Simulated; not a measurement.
Entries from a set of simulations; values are calculated unless marked as measured.

### Generalised stacking fault on (111) (glide set) of a GaP-AlP solid solution (72 atoms): support functions against a reference

The cell holds 72 atoms: 18 Al, 36 P and 18 Ga. Cell: a = 6.683 Å, b = 11.576 Å, c = 19.233 Å, α = 90.0°, β = 83.3°, γ = 90.0°. It derives from GaP and AlP. zinc-blende GaP (a = 5.4569 A), cell with z along [111], 1 x 3 x 2 periods; the third cell vector is tilted by 0.333 of 1/2[11-2] and lengthened by 0.2 A, so the cell holds one fault (glide set); displaced by a Gaussian of 0.01 A; 18 of 36 Ga sites given to Al at random (lattice constant by Vegard's rule between GaP and AlP). The structure's axis is c.

| Quantity | Value |
| --- | --- |
| method | Kohn-Sham DFT, PBE, PAW (set soft_2), plane waves (and 3 further levels or steps) |
| program | unnamed code |
| settings of one run | cutoff 420 eV, 2×1×1 k-mesh, Fermi-Dirac occupations, smearing width 0.025 eV, threads 4, repeats 1×1×1, PAW set soft 2 |
| cost | 11 runs, 27 min in all on 4 threads of Arm Neoverse V2, shared host (the runs of this entry) |
| notes | The geometry was built by rule, was displaced at random and isn’t relaxed at this level: its force components are 0.31 eV/Å r.m.s. The host structure and its lattice constant were typed by rule, without a check against the phase diagram. |
| free energy per atom | -1458.4453 eV/atom |
| density | 3.209 g/cm³ |
| pressure | 1.617 GPa |
| r.m.s. force component | 0.314 eV/Å |
| spacing of highest filled and lowest empty level | 1.408 eV |
| wall time of the 10 DFT runs | 27 min |

Against plane waves at 420 eV, the forces differ by 0.29 meV/Å (0.092 %) with support functions medium, and by 0.051 meV/Å in the closest run (support functions high). At 72 atoms the fastest of the runs at a preset level, support functions low, takes roughly 1.7 times the time of plane waves (whose run also made extra analyses, so the like-for-like ratio is larger), in 12 SCF cycles against 9.

[Hosts, paths, dates, database ids (printed as entryN), source tags and the programs' standing remarks are cut or masked in the printed files.]
